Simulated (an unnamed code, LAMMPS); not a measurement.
# A ladder of settings on amorphous carbon (96 atoms), part 2 of 2

Aim: see how far forces, energy and pressure of amorphous carbon (96 atoms) move when the settings change, and what each change costs. A setting counts as converged where the r.m.s. difference of forces stays under 1 % of the r.m.s. force.

unnamed code; Kohn-Sham DFT, PBE, PAW (set soft_2), plane waves.

The cell: 96 C. The quench rate of 200 K/ps far exceeds what a furnace or splat quench reaches. The starting topology of bonds comes from the classical model.

So far. Step 12 (A changed input): The fault in the input: no occupation method (scf.occupations.method removed and scf.occupations.width removed). The fix is to set scf.occupations.method back to "fermi_dirac" and set scf.occupations.width back to 0.025. Step 13 (Changed: crystal.symmetry.detect = false): Forces differ from the reference by 0.001 meV/Å r.m.s., 0 % of their size.

## 15. What the reference run shows

The comparisons rest on this run, so its electronic structure is set out here.

Neighbours are counted within 1.85 Å (C-C).

Length of the force by element and coordination:

| element | coordination | atoms | mean length of the force (eV/Å) | spread | least | most |
| --- | --- | --- | --- | --- | --- | --- |
| C | all | 96 | 2.95 | 1.30 | 0.176 | 7.73 |
| C | 2 | 1 | 5.53 | 0 | 5.53 | 5.53 |
| C | 3 | 76 | 3.00 | 1.37 | 0.176 | 7.73 |
| C | 4 | 19 | 2.62 | 0.746 | 1.31 | 4.16 |

The mean of these charges, 0.028 e, is only the charge that the projection spills.

Löwdin charges by element and coordination (they lack the spilled electrons, 0.028 e an atom on average):

| element | coordination | atoms | mean charge (e) | spread | least | most |
| --- | --- | --- | --- | --- | --- | --- |
| C | all | 96 | 0.0284 | 0.0277 | -0.0487 | 0.0784 |
| C | 2 | 1 | 0.0086 | 0 | 0.0086 | 0.0086 |
| C | 3 | 76 | 0.0236 | 0.0286 | -0.0487 | 0.0784 |
| C | 4 | 19 | 0.0484 | 0.0098 | 0.0341 | 0.0717 |

States in the cell by windows of 1 eV, zero at the Fermi level; the larger projections on atomic orbitals stand beside the total:

| from (eV) | to (eV) | total | C p | C s |
| --- | --- | --- | --- | --- |
| -10 | -9 | 21.2 | 17.5 | 3.6 |
| -9 | -8 | 26.9 | 23.5 | 3.2 |
| -8 | -7 | 29.5 | 26.8 | 2.5 |
| -7 | -6 | 32.9 | 30.6 | 2.1 |
| -6 | -5 | 30.3 | 28.6 | 1.6 |
| -5 | -4 | 22.1 | 21.0 | 1.0 |
| -4 | -3 | 13.7 | 12.8 | 0.8 |
| -3 | -2 | 16.6 | 15.4 | 1.1 |
| -2 | -1 | 20.9 | 19.4 | 1.3 |
| -1 | 0 | 21.6 | 20.0 | 1.4 |
| 0 | 1 | 22.9 | 20.9 | 1.6 |
| 1 | 2 | 17.6 | 15.9 | 1.3 |
| 2 | 3 | 17.7 | 15.8 | 1.4 |
| 3 | 4 | 14.8 | 13.0 | 1.2 |
| 4 | 5 | 8.4 | 6.3 | 1.6 |

The curve was stored every 0.10 eV, coarse against its broadening of 0.08 eV, so these counts are rough.

Between -21 and -10 eV lie 148 more states.

The levels nearest the highest filled one (over half full), pooled over k-points and spins:

| level less the highest filled one (eV) | occupation |
| --- | --- |
| -0.0687 | 1.92 |
| -0.0552 | 1.86 |
| -0.0189 | 1.53 |
| -0.0163 | 1.49 |
| -0.0089 | 1.37 |
| 0 | 1.21 |
| 0.0121 | 0.97 |
| 0.0355 | 0.538 |
| 0.0371 | 0.514 |
| 0.0495 | 0.347 |
| 0.062 | 0.226 |
| 0.0852 | 0.096 |

Valence density in the ac plane at fractional y = 0.235, with atoms of C within 0.2 Å of it. It is the smooth field of the valence electrons, not physical close to the nuclei.

Ten even steps from '0' (0.1 e/Å³) to '9' (2.1 e/Å³), each cell a mean:
```
0000001367643333211100000
0000000146766542000000000
1000000023556642000000122
2111100001124543100001464
2123210000001345421002575
1124531000000147752111343
0026863100000259863111111
0036874200000379731000000
1147752100001599510000000
3466420000002687410000122
6786310000001477310000234
5787410000000244210000234
2478632221000123211001111
0148875543100012232211100
0147875554321001356532100
1258743234553101367632110
3588410014776210245421122
6887410002676310112101234
4688410001354210001001234
1356422111122110011111222
0124555431001122234543321
0012468862000235567885320
0001246874100247898874210
0000013676311245555431100
```
Columns run along a (8.9 Å), rows up along c (8.9 Å). Atoms in or near the plane, at fractional coordinates: C at (0.45, 0.28), C at (0.29, 0.07), C at (0.58, 0.59), C at (0.17, 0.68), C at (0.17, 0.40), C at (0.75, 0.07), C at (0.09, 0.26), C at (0.63, 0.74), C at (0.08, 0.53).

Electrostatic potential energy in the ac plane at fractional y = 0.235, with atoms of C within 0.2 Å of it. With pseudopotentials it is smooth inside the atoms' cores, unlike the true potential.

Values in eV, 13 rows by 16 columns, each cell a mean:
```
 12  12  12  11   8 -14 -34  -6  -7   0   7  10  11  12  12  12
  8   8   9  11  11   3  -4  -6 -30  -6  10  12  12  11   6   4
  6   4   2   7  11  11  11   9   4  -8 -19   4  10   8  -4  -4
  9   3 -30 -28   5  11  12  12   8 -26 -48  -6   9  10   8   7
  8   0 -30 -27   6  12  13  11  -8 -31  -9   8  11  12  10   9
-10 -38 -11   7  11  12  13  10 -17 -43  -7  11  12  11   4  -2
 -6 -31 -14   2   8   7  10  12   8   1   4  10  11  11   6   3
  9  -3 -45 -35  -4 -18   2   9  10   8   4  -8  -1   7   9  10
  5 -11 -21 -10   5  -1 -11 -26   0  10  -1 -41 -20   6   8   9
-13 -52 -24   7  11   9 -22 -45  -8  10   9   2   5   9   3  -4
  4 -11  -8   3   8   9   7   3   6   9  10   8   7   7   4   4
 12   8  -3  -6 -33 -20   8  11   7  -6  -6 -22 -35  -7  -2   9
 13  12  11   2 -30 -20   1   8   5 -26 -22 -17 -27   2   8  12
```
Columns run along a (8.9 Å; values clipped at the 3rd and 97th percentile), rows up along c (8.9 Å). Atoms in or near the plane, at fractional coordinates: C at (0.45, 0.28), C at (0.29, 0.07), C at (0.58, 0.59), C at (0.17, 0.68), C at (0.17, 0.40), C at (0.75, 0.07), C at (0.09, 0.26), C at (0.63, 0.74), C at (0.08, 0.53).

Löwdin charges run from -0.05 to +0.08 e, about a mean that is the spilled charge alone. Within 0.4 eV of the Fermi level the largest share is C p (93 % of the projected weight).

## 16. Distances and neighbours

These statistics describe the geometry on which the runs were made.

Density 2.69 g/cm³, 7.406 Å³ an atom.

Pair distribution function in bins of 0.2 Å:

| r (Å) | total |
| --- | --- |
| 1.30 | 0.49 |
| 1.50 | 3.41 |
| 1.70 | 0.31 |
| 1.90 | 0.02 |
| 2.10 | 0.07 |
| 2.30 | 0.73 |
| 2.50 | 2.03 |
| 2.70 | 1.20 |
| 2.90 | 1.15 |
| 3.10 | 0.88 |
| 3.30 | 0.82 |
| 3.50 | 1.05 |
| 3.70 | 1.14 |
| 3.90 | 1.05 |
| 4.10 | 0.86 |
| 4.30 | 0.94 |

Bonds by pair of elements; cutoffs follow the first minimum of g(r), held within bounds set by covalent radii, and pairs that aren't listed don't count as bonded:

| pair A-B | cutoff (Å) | bonds | mean length (Å) | spread (Å) | shortest (Å) | B about A | A about B |
| --- | --- | --- | --- | --- | --- | --- | --- |
| C-C | 1.85 | 153 | 1.50 | 0.081 | 1.37 | 3.19 | 3.19 |

How many atoms have how many bonded neighbours:

| element | mean | 2 | 3 | 4 |
| --- | --- | --- | --- | --- |
| C | 3.19 | 1 | 76 | 19 |

Rings of the network by King's shortest-path rule, up to 12 atoms, one path for each pair of neighbours; H, halogens, alkali and alkaline-earth atoms are left out, and the last column divides by all other atoms, bonded or not:

| ring size (atoms) | rings | per network atom |
| --- | --- | --- |
| 5 | 1 | 0.01 |
| 6 | 13 | 0.135 |
| 7 | 20 | 0.208 |
| 8 | 14 | 0.146 |
| 9 | 15 | 0.156 |
| 10 | 11 | 0.115 |
| 11 | 1 | 0.01 |

With the cutoffs above, 79 % of C atoms have 3 bonded neighbours. Read as hybridisation, 20 % of the carbon is sp3 and 79 % sp2. Rings of 7 atoms are the most common (27 % of those counted); sizes run from 5 to 11.

The surroundings of C96, which has 4 bonded neighbours where the commonest count for C is 3, nearest first, numbered as they follow in the input and with coordinates relative to it.

| atom | x | y | z | distance (Å) | bonds | Löwdin charge (e) | Fx | Fy | Fz (eV/Å) |
| --- | --- | --- | --- | --- | --- | --- | --- | --- | --- |
| C96 | 0.00 | 0.00 | 0.00 | 0.00 | 4 | 0.06 | -0.10 | 1.25 | -1.09 |
| C41 | -1.18 | -0.23 | 0.83 | 1.46 | 3 | 0.02 | 1.85 | -3.78 | 4.90 |
| C46 | -0.06 | 1.48 | -0.39 | 1.53 | 3 | 0.03 | 1.78 | 1.44 | -1.98 |
| C52 | 1.23 | 0.23 | 0.91 | 1.54 | 4 | 0.04 | 0.25 | -1.75 | -0.12 |
| C15 | 0.28 | -1.18 | -1.01 | 1.58 | 3 | 0.04 | -1.11 | 2.35 | -2.05 |
| C36 | 2.32 | 0.33 | -0.10 | 2.34 | 3 | 0.03 | -0.82 | -1.27 | -2.83 |
| C74 | -2.28 | 0.54 | 0.58 | 2.42 | 3 | 0.02 | -2.67 | 2.12 | 3.52 |
| C55 | 1.46 | -0.98 | 1.70 | 2.44 | 3 | 0.05 | -1.38 | -1.43 | 0.73 |

The column of bonds counts only the pairs C-C within 1.85 Å; other neighbours, such as metal atoms beside each other in a compound, aren't counted, and periodic images can show an atom twice.

## 17. Summary of results

```
free energy per atom         : -249.8638 eV/atom
pressure                     : -1.815 GPa
r.m.s. force component       : 1.862 eV/Å
wall time of the 10 DFT runs : 15 min
```

**Reading.** No finished run tests a higher cutoff or a denser k-mesh on its own, so convergence there is open, and in a cell without a clear gap sampling can be the largest error. Of the numerical variants, crystal.symmetry.detect = false (0 %), support functions high (0.051 %), support functions low (0.059 %) and cutoff 350 eV (0.80 %) stay within 1 % of the reference; Γ point alone (10 %) and cutoff 200 eV (21 %) lie over 1 %. Among the changes of functional, dispersion, potentials or spin set against this reference, dispersion D3(BJ)+ATM moves the forces most, by 61 meV/Å r.m.s. (3.3 %). At 96 atoms the fastest of the runs at a preset level, support functions low, takes roughly 1.9 times the time of plane waves (whose run also made extra analyses, so the like-for-like ratio is larger), in 13 SCF cycles against 10. Differences between support functions and plane waves include what basis error the plane-wave run still has.

15 levels are partly filled, by over 2 % (on the run's k-points): no clear gap opens at this level. Levels of broken or missing bonds inside a gap of the host would look the same. With the cutoffs above, 79 % of C atoms have 3 bonded neighbours. Read as hybridisation, 20 % of the carbon is sp3 and 79 % sp2.

What to keep in mind: The force components of 1.9 eV/Å r.m.s. come partly from thermal motion and partly from the difference between the classical potential and DFT. The stress is far from hydrostatic: its diagonal is 5.0, 3.7, -14.2 GPa, compression counted positive. The pressure of -1.8 GPa is that of one thermal frame, in which the classical model's bond lengths enter as well as the volume, without the kinetic term.

Measured cost of this study's runs, whether or not they are used above (C, 96 atoms), on shared hosts:

| program | run | level | k-mesh | cutoff | hardware | runs | wall time |
| --- | --- | --- | --- | --- | --- | --- | --- |
| unnamed code | SCF and DOS | PBE | 2×2×2 | 420 eV | 4 threads of Arm Neoverse V2 | 2 | 60 to 68 s each |
| unnamed code | SCF and DOS | revPBE | 2×2×2 | 420 eV | 4 threads of Arm Neoverse V2 | 1 | 61 s |
| unnamed code | SCF and DOS (altered settings) | PBE | 1×1×1 | 420 eV | 4 threads of Arm Neoverse V2 | 1 | 6.9 s |
| unnamed code | SCF and DOS | PBE | 2×2×2 | 350 eV | 4 threads of Arm Neoverse V2 | 1 | 48 s |
| unnamed code | SCF | PBE, low-accuracy support functions | 2×2×2 | 420 eV | 4 threads of Arm Neoverse V2 | 1 | 2.2 min |
| unnamed code | SCF and DOS | PBE+D3(BJ) | 2×2×2 | 420 eV | 4 threads of Arm Neoverse V2 | 1 | 63 s |
| unnamed code | SCF and DOS (altered settings) | PBE | 2×2×2 | 200 eV | 4 threads of Arm Neoverse V2 | 1 | 25 s |
| unnamed code | SCF and DOS | PBE | 2×2×2 | 820 eV | 4 threads of Arm Neoverse V2 | 1 | 2.8 min |
| unnamed code | SCF | PBE, high-accuracy support functions | 2×2×2 | 420 eV | 4 threads of Arm Neoverse V2 | 1 | 4.9 min |

[Logs are printed without paths, hosts, clocks, repeated set-up lines and the standing remarks that a program may print on its own settings, such as how far it seeks lower states.]

[Hosts, paths, dates, database ids (printed as entryN), source tags and the programs' standing remarks are cut or masked in the printed files.]
